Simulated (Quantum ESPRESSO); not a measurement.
# SrTiO3(001), SrO on both faces: a series in the number of cells, part 7 of 16

Aim: how the results for SrTiO3(001), SrO on both faces change with the number of cells.

Quantum ESPRESSO 7.5; plane-wave DFT, PBE, GBRV ultrasoft pseudopotentials.

So far. Step 11 (Potential by pp.x, 1 cells): The slope in the vacuum is 0.100 eV/Å for an applied 0.10 V/Å, as it should be.

### Step 13. Relaxing the ions, 2 cells

System of this step: SrTiO3(001), SrO on both faces, 2 cells. The cell holds 12 atoms: 3 Sr, 7 O and 2 Ti. Cell: a = 3.937 Å, b = 3.937 Å, c = 23.861 Å, α = 90.0°, β = 90.0°, γ = 90.0°. It derives from SrTiO3. Vacuum lies along c.

Contents of m1.relax.in:

```
&control
  prefix = 'm1.relax'
  outdir = './out'
  pseudo_dir = './pseudo'
  nstep = 90
  forc_conv_thr = 6e-05
  calculation = 'relax'
  etot_conv_thr = 1e-07
/
&system
  ibrav = 0
  nat = 12
  ntyp = 3
  ecutwfc = 40
  ecutrho = 200
  occupations = 'fixed'
/
&electrons
  conv_thr = 1e-10
  mixing_beta = 0.4
  electron_maxstep = 120
/
&ions
/
ATOMIC_SPECIES
  Sr  87.6200  sr_pbe_v1.uspp.F.UPF
  O   15.9990  o_pbe_v1.2.uspp.F.UPF
  Ti  47.8670  ti_pbe_v1.4.uspp.F.UPF
CELL_PARAMETERS angstrom
  3.93683456500000 0.00000000000000 0.00000000000000
  0.00000000000000 3.93683456500000 0.00000000000000
  0.00000000000000 0.00000000000000 23.86081457162436
ATOMIC_POSITIONS crystal
  Sr  0.000000000000 0.000000000000 0.335008375209
  O   0.500000000000 0.500000000000 0.335008375209
  Ti  0.500000000000 0.500000000000 0.417504187605
  O   0.500000000000 0.000000000000 0.417504187605
  O   0.000000000000 0.500000000000 0.417504187605
  Sr  0.000000000000 0.000000000000 0.500000000000
  O   0.500000000000 0.500000000000 0.500000000000
  Ti  0.500000000000 0.500000000000 0.582495812395
  O   0.500000000000 0.000000000000 0.582495812395
  O   0.000000000000 0.500000000000 0.582495812395
  Sr  0.000000000000 0.000000000000 0.664991624791
  O   0.500000000000 0.500000000000 0.664991624791
K_POINTS automatic
  4 4 1 0 0 0
```

Started as:

```console
OMP_NUM_THREADS=1 mpirun -n 8 pw.x -nk 1 -in m1.relax.in > m1.relax.out
```

Log:

```text
[banner, memory and clock lines left out]
Program PWSCF v.7.5 starts
[...]
Message from routine setup:
[...]
number of electrons       =        96.00
     number of Kohn-Sham states=           48
     kinetic-energy cutoff     =      40.0000  Ry
     charge density cutoff     =     200.0000  Ry
[...]
number of k points=     6
[...]
Dense  grid:   119239 G-vectors     FFT dimensions: (  36,  36, 216)
[...]
negative rho (up, down):  1.954E-01 0.000E+00
     Starting wfcs are   87 randomized atomic wfcs
[...]
negative rho (up, down):  1.931E-01 0.000E+00
[...]
estimated scf accuracy    <       4.17277142 Ry
[...]
negative rho (up, down):  1.933E-01 0.000E+00
[...]
estimated scf accuracy    <       2.19335026 Ry
[...]
negative rho (up, down):  1.945E-01 0.000E+00
[...]
estimated scf accuracy    <       0.16271939 Ry
[...]
negative rho (up, down):  1.960E-01 0.000E+00
[...]
estimated scf accuracy    <       0.05991368 Ry
[...]
negative rho (up, down):  1.979E-01 0.000E+00
[...]
estimated scf accuracy    <       0.00994431 Ry
[...]
negative rho (up, down):  1.984E-01 0.000E+00
[...]
estimated scf accuracy    <       0.00522366 Ry
[...]
negative rho (up, down):  1.988E-01 0.000E+00
[...]
estimated scf accuracy    <       0.00020964 Ry
[...]
negative rho (up, down):  1.988E-01 0.000E+00
[...]
estimated scf accuracy    <       0.00075339 Ry
[...]
negative rho (up, down):  1.987E-01 0.000E+00
[...]
estimated scf accuracy    <       0.00007474 Ry
[...]
negative rho (up, down):  1.987E-01 0.000E+00
[...]
estimated scf accuracy    <       0.00004684 Ry
[...]
negative rho (up, down):  1.987E-01 0.000E+00
[...]
estimated scf accuracy    <       0.00001985 Ry
[...]
negative rho (up, down):  1.987E-01 0.000E+00
[...]
estimated scf accuracy    <       0.00000734 Ry
[...]
negative rho (up, down):  1.987E-01 0.000E+00
[...]
estimated scf accuracy    <       0.00000099 Ry
[...]
negative rho (up, down):  1.987E-01 0.000E+00
[...]
estimated scf accuracy    <       0.00000055 Ry
[...]
negative rho (up, down):  1.987E-01 0.000E+00
[...]
estimated scf accuracy    <       0.00000013 Ry
[...]
negative rho (up, down):  1.987E-01 0.000E+00
[...]
estimated scf accuracy    <       0.00000008 Ry
[...]
negative rho (up, down):  1.987E-01 0.000E+00
[...]
estimated scf accuracy    <          2.3E-09 Ry
[...]
negative rho (up, down):  1.987E-01 0.000E+00
[...]
estimated scf accuracy    <          4.8E-09 Ry
[...]
negative rho (up, down):  1.987E-01 0.000E+00
[...]
estimated scf accuracy    <          6.3E-10 Ry
[...]
negative rho (up, down):  1.987E-01 0.000E+00
[...]
highest occupied level (ev):     2.3427
!    total energy              =    -676.63164638 Ry
     estimated scf accuracy    <          1.8E-11 Ry
[...]
one-electron contribution =   -6019.43171657 Ry
     hartree contribution      =    3036.43452987 Ry
     xc contribution           =    -142.28979423 Ry
     ewald contribution        =    2448.65533454 Ry
     convergence has been achieved in  20 iterations
     negative rho (up, down):  1.987E-01 0.000E+00
[...]
Total force =     0.097947     Total SCF correction =     0.000005
[...]
negative rho (up, down):  1.996E-01 0.000E+00
[...]
negative rho (up, down):  1.995E-01 0.000E+00
[...]
estimated scf accuracy    <       0.00240201 Ry
[...]
negative rho (up, down):  1.995E-01 0.000E+00
[...]
estimated scf accuracy    <       0.00326663 Ry
[...]
negative rho (up, down):  1.994E-01 0.000E+00
[...]
estimated scf accuracy    <       0.00006362 Ry
[...]
negative rho (up, down):  1.994E-01 0.000E+00
[...]
estimated scf accuracy    <       0.00002006 Ry
[...]
negative rho (up, down):  1.994E-01 0.000E+00
[...]
estimated scf accuracy    <       0.00000117 Ry
[...]
negative rho (up, down):  1.994E-01 0.000E+00
[...]
estimated scf accuracy    <       0.00000073 Ry
[...]
negative rho (up, down):  1.994E-01 0.000E+00
[...]
estimated scf accuracy    <       0.00000005 Ry
[...]
negative rho (up, down):  1.994E-01 0.000E+00
[...]
estimated scf accuracy    <       0.00000003 Ry
[...]
negative rho (up, down):  1.994E-01 0.000E+00
[...]
estimated scf accuracy    <          1.0E-09 Ry
[...]
negative rho (up, down):  1.994E-01 0.000E+00
[...]
estimated scf accuracy    <          3.2E-10 Ry
[...]
negative rho (up, down):  1.994E-01 0.000E+00
[...]
highest occupied level (ev):     2.1770
!    total energy              =    -676.64017192 Ry
     estimated scf accuracy    <          4.9E-11 Ry
[...]
one-electron contribution =   -6025.39852346 Ry
     hartree contribution      =    3039.06236175 Ry
     xc contribution           =    -142.29702213 Ry
     ewald contribution        =    2451.99301192 Ry
     convergence has been achieved in  11 iterations
     negative rho (up, down):  1.994E-01 0.000E+00
[...]
Total force =     0.076703     Total SCF correction =     0.000028
[...]
negative rho (up, down):  1.958E-01 0.000E+00
[...]
negative rho (up, down):  1.956E-01 0.000E+00
[...]
estimated scf accuracy    <       0.00248102 Ry
[...]
negative rho (up, down):  1.956E-01 0.000E+00
[...]
estimated scf accuracy    <       0.00349620 Ry
[...]
negative rho (up, down):  1.956E-01 0.000E+00
[...]
estimated scf accuracy    <       0.00006660 Ry
[...]
negative rho (up, down):  1.955E-01 0.000E+00
[...]
estimated scf accuracy    <       0.00002088 Ry
[...]
negative rho (up, down):  1.955E-01 0.000E+00
[...]
estimated scf accuracy    <       0.00000128 Ry
[...]
negative rho (up, down):  1.955E-01 0.000E+00
[...]
estimated scf accuracy    <       0.00000031 Ry
[...]
negative rho (up, down):  1.955E-01 0.000E+00
[...]
estimated scf accuracy    <       0.00000004 Ry
[...]
negative rho (up, down):  1.955E-01 0.000E+00
[...]
estimated scf accuracy    <       0.00000001 Ry
[...]
negative rho (up, down):  1.955E-01 0.000E+00
[...]
estimated scf accuracy    <          2.7E-09 Ry
[...]
negative rho (up, down):  1.955E-01 0.000E+00
[...]
estimated scf accuracy    <          5.1E-09 Ry
[...]
negative rho (up, down):  1.955E-01 0.000E+00
[...]
estimated scf accuracy    <          1.2E-09 Ry
[...]
negative rho (up, down):  1.955E-01 0.000E+00
[...]
estimated scf accuracy    <          2.1E-10 Ry
[...]
estimated scf accuracy    <       0.00012499 Ry
[...]
negative rho (up, down):  1.953E-01 0.000E+00
[...]
estimated scf accuracy    <       0.00006229 Ry
[...]
negative rho (up, down):  1.953E-01 0.000E+00
[...]
estimated scf accuracy    <       0.00001453 Ry
[...]
negative rho (up, down):  1.953E-01 0.000E+00
[...]
estimated scf accuracy    <       0.00000132 Ry
[...]
negative rho (up, down):  1.953E-01 0.000E+00
[...]
estimated scf accuracy    <       0.00000019 Ry
[...]
negative rho (up, down):  1.953E-01 0.000E+00
[...]
estimated scf accuracy    <       0.00000004 Ry
[...]
negative rho (up, down):  1.953E-01 0.000E+00
[...]
estimated scf accuracy    <          7.3E-09 Ry
[...]
negative rho (up, down):  1.953E-01 0.000E+00
[...]
estimated scf accuracy    <          1.5E-09 Ry
[...]
negative rho (up, down):  1.953E-01 0.000E+00
[...]
estimated scf accuracy    <          4.4E-10 Ry
[...]
negative rho (up, down):  1.953E-01 0.000E+00
[...]
highest occupied level (ev):     1.7137
!    total energy              =    -676.65676455 Ry
     estimated scf accuracy    <          5.4E-11 Ry
[...]
one-electron contribution =   -6082.28326495 Ry
     hartree contribution      =    3066.13864970 Ry
     xc contribution           =    -142.40258705 Ry
     ewald contribution        =    2481.89043775 Ry
     convergence has been achieved in  10 iterations
     negative rho (up, down):  1.953E-01 0.000E+00
[...]
Total force =     0.011551     Total SCF correction =     0.000024
[...]
negative rho (up, down):  1.942E-01 0.000E+00
[...]
negative rho (up, down):  1.942E-01 0.000E+00
[...]
estimated scf accuracy    <       0.00022808 Ry
[...]
negative rho (up, down):  1.942E-01 0.000E+00
[...]
estimated scf accuracy    <       0.00009171 Ry
[...]
negative rho (up, down):  1.942E-01 0.000E+00
[...]
estimated scf accuracy    <       0.00002516 Ry
[...]
negative rho (up, down):  1.942E-01 0.000E+00
[...]
estimated scf accuracy    <       0.00000213 Ry
[...]
negative rho (up, down):  1.942E-01 0.000E+00
[...]
estimated scf accuracy    <       0.00000027 Ry
[...]
negative rho (up, down):  1.942E-01 0.000E+00
[...]
estimated scf accuracy    <       0.00000005 Ry
[...]
negative rho (up, down):  1.942E-01 0.000E+00
[...]
estimated scf accuracy    <       0.00000001 Ry
[...]
negative rho (up, down):  1.942E-01 0.000E+00
[...]
estimated scf accuracy    <          9.2E-10 Ry
[...]
negative rho (up, down):  1.942E-01 0.000E+00
[...]
estimated scf accuracy    <          2.3E-10 Ry
[...]
negative rho (up, down):  1.942E-01 0.000E+00
[...]
highest occupied level (ev):     1.7279
!    total energy              =    -676.65701293 Ry
     estimated scf accuracy    <          9.0E-11 Ry
[...]
one-electron contribution =   -6091.17490486 Ry
     hartree contribution      =    3070.64823282 Ry
     xc contribution           =    -142.42009150 Ry
     ewald contribution        =    2486.28975061 Ry
     convergence has been achieved in  10 iterations
     negative rho (up, down):  1.942E-01 0.000E+00
[...]
Total force =     0.004385     Total SCF correction =     0.000036
[...]
negative rho (up, down):  1.941E-01 0.000E+00
[...]
negative rho (up, down):  1.941E-01 0.000E+00
[...]
estimated scf accuracy    <       0.00005684 Ry
[...]
negative rho (up, down):  1.941E-01 0.000E+00
[...]
estimated scf accuracy    <       0.00007345 Ry
[...]
negative rho (up, down):  1.941E-01 0.000E+00
[...]
estimated scf accuracy    <       0.00000162 Ry
[...]
negative rho (up, down):  1.941E-01 0.000E+00
[...]
estimated scf accuracy    <       0.00000068 Ry
[...]
negative rho (up, down):  1.941E-01 0.000E+00
[...]
estimated scf accuracy    <       0.00000006 Ry
[...]
negative rho (up, down):  1.941E-01 0.000E+00
[...]
estimated scf accuracy    <       0.00000004 Ry
[...]
negative rho (up, down):  1.941E-01 0.000E+00
[...]
estimated scf accuracy    <          7.3E-09 Ry
[...]
negative rho (up, down):  1.941E-01 0.000E+00
[...]
estimated scf accuracy    <          8.6E-09 Ry
[...]
negative rho (up, down):  1.941E-01 0.000E+00
[...]
estimated scf accuracy    <          2.3E-09 Ry
[...]
negative rho (up, down):  1.941E-01 0.000E+00
[...]
estimated scf accuracy    <          8.7E-10 Ry
[...]
negative rho (up, down):  1.941E-01 0.000E+00
[...]
estimated scf accuracy    <          9.2E-11 Ry
[...]
negative rho (up, down):  1.941E-01 0.000E+00
[...]
estimated scf accuracy    <          5.0E-11 Ry
[...]
negative rho (up, down):  1.941E-01 0.000E+00
[...]
highest occupied level (ev):     1.7310
!    total energy              =    -676.65704685 Ry
     estimated scf accuracy    <          3.1E-11 Ry
[...]
one-electron contribution =   -6095.89266647 Ry
     hartree contribution      =    3073.02630122 Ry
     xc contribution           =    -142.42712493 Ry
     ewald contribution        =    2488.63644333 Ry
     convergence has been achieved in  13 iterations
     negative rho (up, down):  1.941E-01 0.000E+00
[...]
Total force =     0.003478     Total SCF correction =     0.000018
[...]
negative rho (up, down):  1.943E-01 0.000E+00
[...]
negative rho (up, down):  1.943E-01 0.000E+00
[...]
estimated scf accuracy    <       0.00001949 Ry
[...]
negative rho (up, down):  1.943E-01 0.000E+00
[...]
estimated scf accuracy    <       0.00003863 Ry
[...]
negative rho (up, down):  1.943E-01 0.000E+00
[...]
estimated scf accuracy    <       0.00000040 Ry
[...]
negative rho (up, down):  1.943E-01 0.000E+00
[...]
estimated scf accuracy    <       0.00000018 Ry
[...]
negative rho (up, down):  1.943E-01 0.000E+00
[...]
estimated scf accuracy    <       0.00000002 Ry
[...]
negative rho (up, down):  1.943E-01 0.000E+00
[...]
estimated scf accuracy    <          4.5E-09 Ry
[...]
negative rho (up, down):  1.943E-01 0.000E+00
[...]
estimated scf accuracy    <          1.6E-09 Ry
[...]
negative rho (up, down):  1.943E-01 0.000E+00
[...]
estimated scf accuracy    <          9.7E-11 Ry
[...]
negative rho (up, down):  1.943E-01 0.000E+00
[...]
estimated scf accuracy    <          7.1E-11 Ry
[...]
negative rho (up, down):  1.943E-01 0.000E+00
[...]
highest occupied level (ev):     1.7306
!    total energy              =    -676.65706280 Ry
     estimated scf accuracy    <          3.5E-12 Ry
[...]
one-electron contribution =   -6098.76060802 Ry
     hartree contribution      =    3074.46227782 Ry
     xc contribution           =    -142.42969030 Ry
     ewald contribution        =    2490.07095770 Ry
     convergence has been achieved in  10 iterations
     negative rho (up, down):  1.943E-01 0.000E+00
[...]
Total force =     0.003552     Total SCF correction =     0.000005
[...]
negative rho (up, down):  1.947E-01 0.000E+00
[...]
negative rho (up, down):  1.947E-01 0.000E+00
[...]
estimated scf accuracy    <       0.00003422 Ry
[...]
negative rho (up, down):  1.947E-01 0.000E+00
[...]
estimated scf accuracy    <       0.00005905 Ry
[...]
negative rho (up, down):  1.947E-01 0.000E+00
[...]
estimated scf accuracy    <       0.00000088 Ry
[...]
negative rho (up, down):  1.947E-01 0.000E+00
[...]
estimated scf accuracy    <       0.00000040 Ry
[...]
negative rho (up, down):  1.947E-01 0.000E+00
[...]
estimated scf accuracy    <       0.00000002 Ry
[...]
negative rho (up, down):  1.947E-01 0.000E+00
[...]
estimated scf accuracy    <          9.1E-09 Ry
[...]
negative rho (up, down):  1.947E-01 0.000E+00
[...]
estimated scf accuracy    <          5.9E-10 Ry
[...]
negative rho (up, down):  1.947E-01 0.000E+00
[...]
estimated scf accuracy    <          3.4E-10 Ry
[...]
negative rho (up, down):  1.947E-01 0.000E+00
[...]
```

Wall time 7.3 min (8 MPI ranks of Arm Neoverse N1, shared host); peak memory 1.1 GiB.

The steps of the relaxation:

```tsv
step	energy less that of the first step (eV)	largest force (eV/Å)
1	0.0000	1.4197
2	-0.1160	1.1765
3	-0.2081	0.9108
4	-0.2945	0.5133
5	-0.3320	0.3408
6	-0.3374	0.2716
7	-0.3417	0.1816
8	-0.3451	0.0529
9	-0.3456	0.0353
10	-0.3458	0.0412
11	-0.3461	0.0430
12	-0.3466	0.0397
13	-0.3471	0.0285
14	-0.3474	0.0147
15	-0.3474	0.0068
16	-0.3474	0.0001
17	-0.3474	0.0001
```

The atoms that moved most (Å):

```tsv
atom	dx	dy	dz	length
Sr1	0.000	0.000	0.197	0.197
Sr11	0.000	0.000	-0.197	0.197
Ti3	0.000	0.000	-0.056	0.056
Ti8	0.000	0.000	0.056	0.056
O9	0.000	0.000	0.019	0.019
O10	0.000	0.000	0.019	0.019
O5	0.000	0.000	-0.019	0.019
O4	0.000	0.000	-0.019	0.019
```

The relaxed structure:

```cif
data_structure
_symmetry_space_group_name_H-M 'P 1'
_symmetry_Int_Tables_number 1
_cell_length_a 3.9368
_cell_length_b 3.9368
_cell_length_c 23.8608
_cell_angle_alpha 90.000
_cell_angle_beta 90.000
_cell_angle_gamma 90.000
_cell_volume 369.81
loop_
_atom_site_label
_atom_site_type_symbol
_atom_site_fract_x
_atom_site_fract_y
_atom_site_fract_z
_atom_site_occupancy
Sr1 Sr 0.00000 0.00000 0.34325 1
O2 O 0.50000 0.50000 0.33439 1
Ti3 Ti 0.50000 0.50000 0.41515 1
O4 O 0.50000 0.00000 0.41669 1
O5 O 0.00000 0.50000 0.41669 1
Sr6 Sr 0.00000 0.00000 0.50000 1
O7 O 0.50000 0.50000 0.50000 1
Ti8 Ti 0.50000 0.50000 0.58485 1
O9 O 0.50000 0.00000 0.58331 1
O10 O 0.00000 0.50000 0.58331 1
Sr11 Sr 0.00000 0.00000 0.65675 1
O12 O 0.50000 0.50000 0.66561 1
```

The relaxation lowers the energy by 29 meV an atom.

This step gave:

| Item | Value |
| --- | --- |
| free energy | -9206.3900 eV |
| valence top, on the run's zero | 1.727 eV |

### Step 14. SCF with pw.x, 2 cells

Contents of m1.f0.in:

```
&control
  prefix = 'm1.f0'
  outdir = './out'
  pseudo_dir = './pseudo'
  calculation = 'scf'
  tprnfor = .true.
  tefield = .true.
  dipfield = .true.
/
&system
  ibrav = 0
  nat = 12
  ntyp = 3
  ecutwfc = 40
  ecutrho = 200
  occupations = 'fixed'
  edir = 3
  emaxpos = 0.97
  eopreg = 0.04
  eamp = 0.0
  nbnd = 52
/
&electrons
  conv_thr = 1e-09
  mixing_beta = 0.4
  electron_maxstep = 120
  mixing_mode = 'plain'
/
ATOMIC_SPECIES
  Sr  87.6200  sr_pbe_v1.uspp.F.UPF
  O   15.9990  o_pbe_v1.2.uspp.F.UPF
  Ti  47.8670  ti_pbe_v1.4.uspp.F.UPF
CELL_PARAMETERS angstrom
  3.93683456500000 0.00000000000000 0.00000000000000
  0.00000000000000 3.93683456500000 0.00000000000000
  0.00000000000000 0.00000000000000 23.86081457162436
ATOMIC_POSITIONS crystal
  Sr  0.000000000000 0.000000000000 0.343250114300
  O   0.500000000000 0.500000000000 0.334389514800
  Ti  0.500000000000 0.500000000000 0.415146388100
  O   0.500000000000 0.000000000000 0.416687898100
  O   0.000000000000 0.500000000000 0.416687898100
  Sr  0.000000000000 0.000000000000 0.500000000000
  O   0.500000000000 0.500000000000 0.500000000000
  Ti  0.500000000000 0.500000000000 0.584853611900
  O   0.500000000000 0.000000000000 0.583312101900
  O   0.000000000000 0.500000000000 0.583312101900
  Sr  0.000000000000 0.000000000000 0.656749885700
  O   0.500000000000 0.500000000000 0.665610485200
K_POINTS automatic
  4 4 1 0 0 0
```

Started as:

```console
OMP_NUM_THREADS=1 mpirun -n 8 pw.x -nk 1 -in m1.f0.in > m1.f0.out
```

Log:

```text
[banner, memory and clock lines left out]
Program PWSCF v.7.5 starts
[...]
number of electrons       =        96.00
     number of Kohn-Sham states=           52
     kinetic-energy cutoff     =      40.0000  Ry
     charge density cutoff     =     200.0000  Ry
[...]
number of k points=    10
[...]
Dense  grid:   119239 G-vectors     FFT dimensions: (  36,  36, 216)
[...]
negative rho (up, down):  1.927E-01 0.000E+00
[...]
Starting wfcs are   87 randomized atomic wfcs
[...]
negative rho (up, down):  1.906E-01 0.000E+00
[...]
estimated scf accuracy    <       3.67021266 Ry
[...]
negative rho (up, down):  1.909E-01 0.000E+00
[...]
estimated scf accuracy    <       2.38901600 Ry
[...]
negative rho (up, down):  1.921E-01 0.000E+00
[...]
estimated scf accuracy    <       0.25415310 Ry
[...]
negative rho (up, down):  1.940E-01 0.000E+00
[...]
estimated scf accuracy    <       0.05200260 Ry
[...]
negative rho (up, down):  1.957E-01 0.000E+00
[...]
estimated scf accuracy    <       0.00707796 Ry
[...]
negative rho (up, down):  1.962E-01 0.000E+00
[...]
estimated scf accuracy    <       0.00192669 Ry
[...]
negative rho (up, down):  1.964E-01 0.000E+00
[...]
estimated scf accuracy    <       0.00030616 Ry
[...]
negative rho (up, down):  1.964E-01 0.000E+00
[...]
estimated scf accuracy    <       0.00031658 Ry
[...]
negative rho (up, down):  1.964E-01 0.000E+00
[...]
estimated scf accuracy    <       0.00005778 Ry
[...]
negative rho (up, down):  1.964E-01 0.000E+00
[...]
estimated scf accuracy    <       0.00000537 Ry
[...]
negative rho (up, down):  1.964E-01 0.000E+00
[...]
estimated scf accuracy    <       0.00000594 Ry
[...]
negative rho (up, down):  1.963E-01 0.000E+00
[...]
estimated scf accuracy    <       0.00000017 Ry
[...]
negative rho (up, down):  1.963E-01 0.000E+00
[...]
estimated scf accuracy    <       0.00000013 Ry
[...]
negative rho (up, down):  1.963E-01 0.000E+00
[...]
estimated scf accuracy    <       0.00000002 Ry
[...]
negative rho (up, down):  1.963E-01 0.000E+00
[...]
Total length         43.2868 bohr
[...]
estimated scf accuracy    <          1.7E-09 Ry
[...]
negative rho (up, down):  1.963E-01 0.000E+00
[...]
Computed dipole along edir(3) :
        Dipole               -0.0000 Ry au,         -0.0000 Debye
        Dipole field         -0.0000 Ry au,
        Potential amp.        0.0000 Ry
        Total length         43.2868 bohr
[...]
highest occupied, lowest unoccupied level (ev):     1.7270    3.6518
!    total energy              =    -676.65718133 Ry
     estimated scf accuracy    <          6.3E-10 Ry
[...]
one-electron contribution =   -6126.62175248 Ry
     hartree contribution      =    3088.37435817 Ry
     xc contribution           =    -142.44543327 Ry
     ewald contribution        =    2504.03564625 Ry
     electric field correction =       0.00000000 Ry
     convergence has been achieved in  16 iterations
     negative rho (up, down):  1.963E-01 0.000E+00
[...]
Total force =     0.000008     Total SCF correction =     0.000088
[...]
```

It took 56 s on 8 MPI ranks; peak memory 0.77 GiB.

Read from the output:

| Item | Value |
| --- | --- |
| dipole along the normal | 0 e·Å |
| conduction bottom, on the run's zero | 3.652 eV |
| gap by band count | 1.925 eV |

(Part 7 of 16 ends here.)

[Logs are printed without paths, hosts, clocks, repeated set-up lines and the standing remarks that a program may print on its own settings, such as how far it seeks lower states.]

[Hosts, paths, dates, database ids (printed as entryN), source tags and the programs' standing remarks are cut or masked in the printed files.]

[Maps of the electrostatic potential energy from the unnamed code leave out the sawtooth potential of an applied field or a dipole correction, so their vacuum need not be flat; planar profiles and work functions include it.]
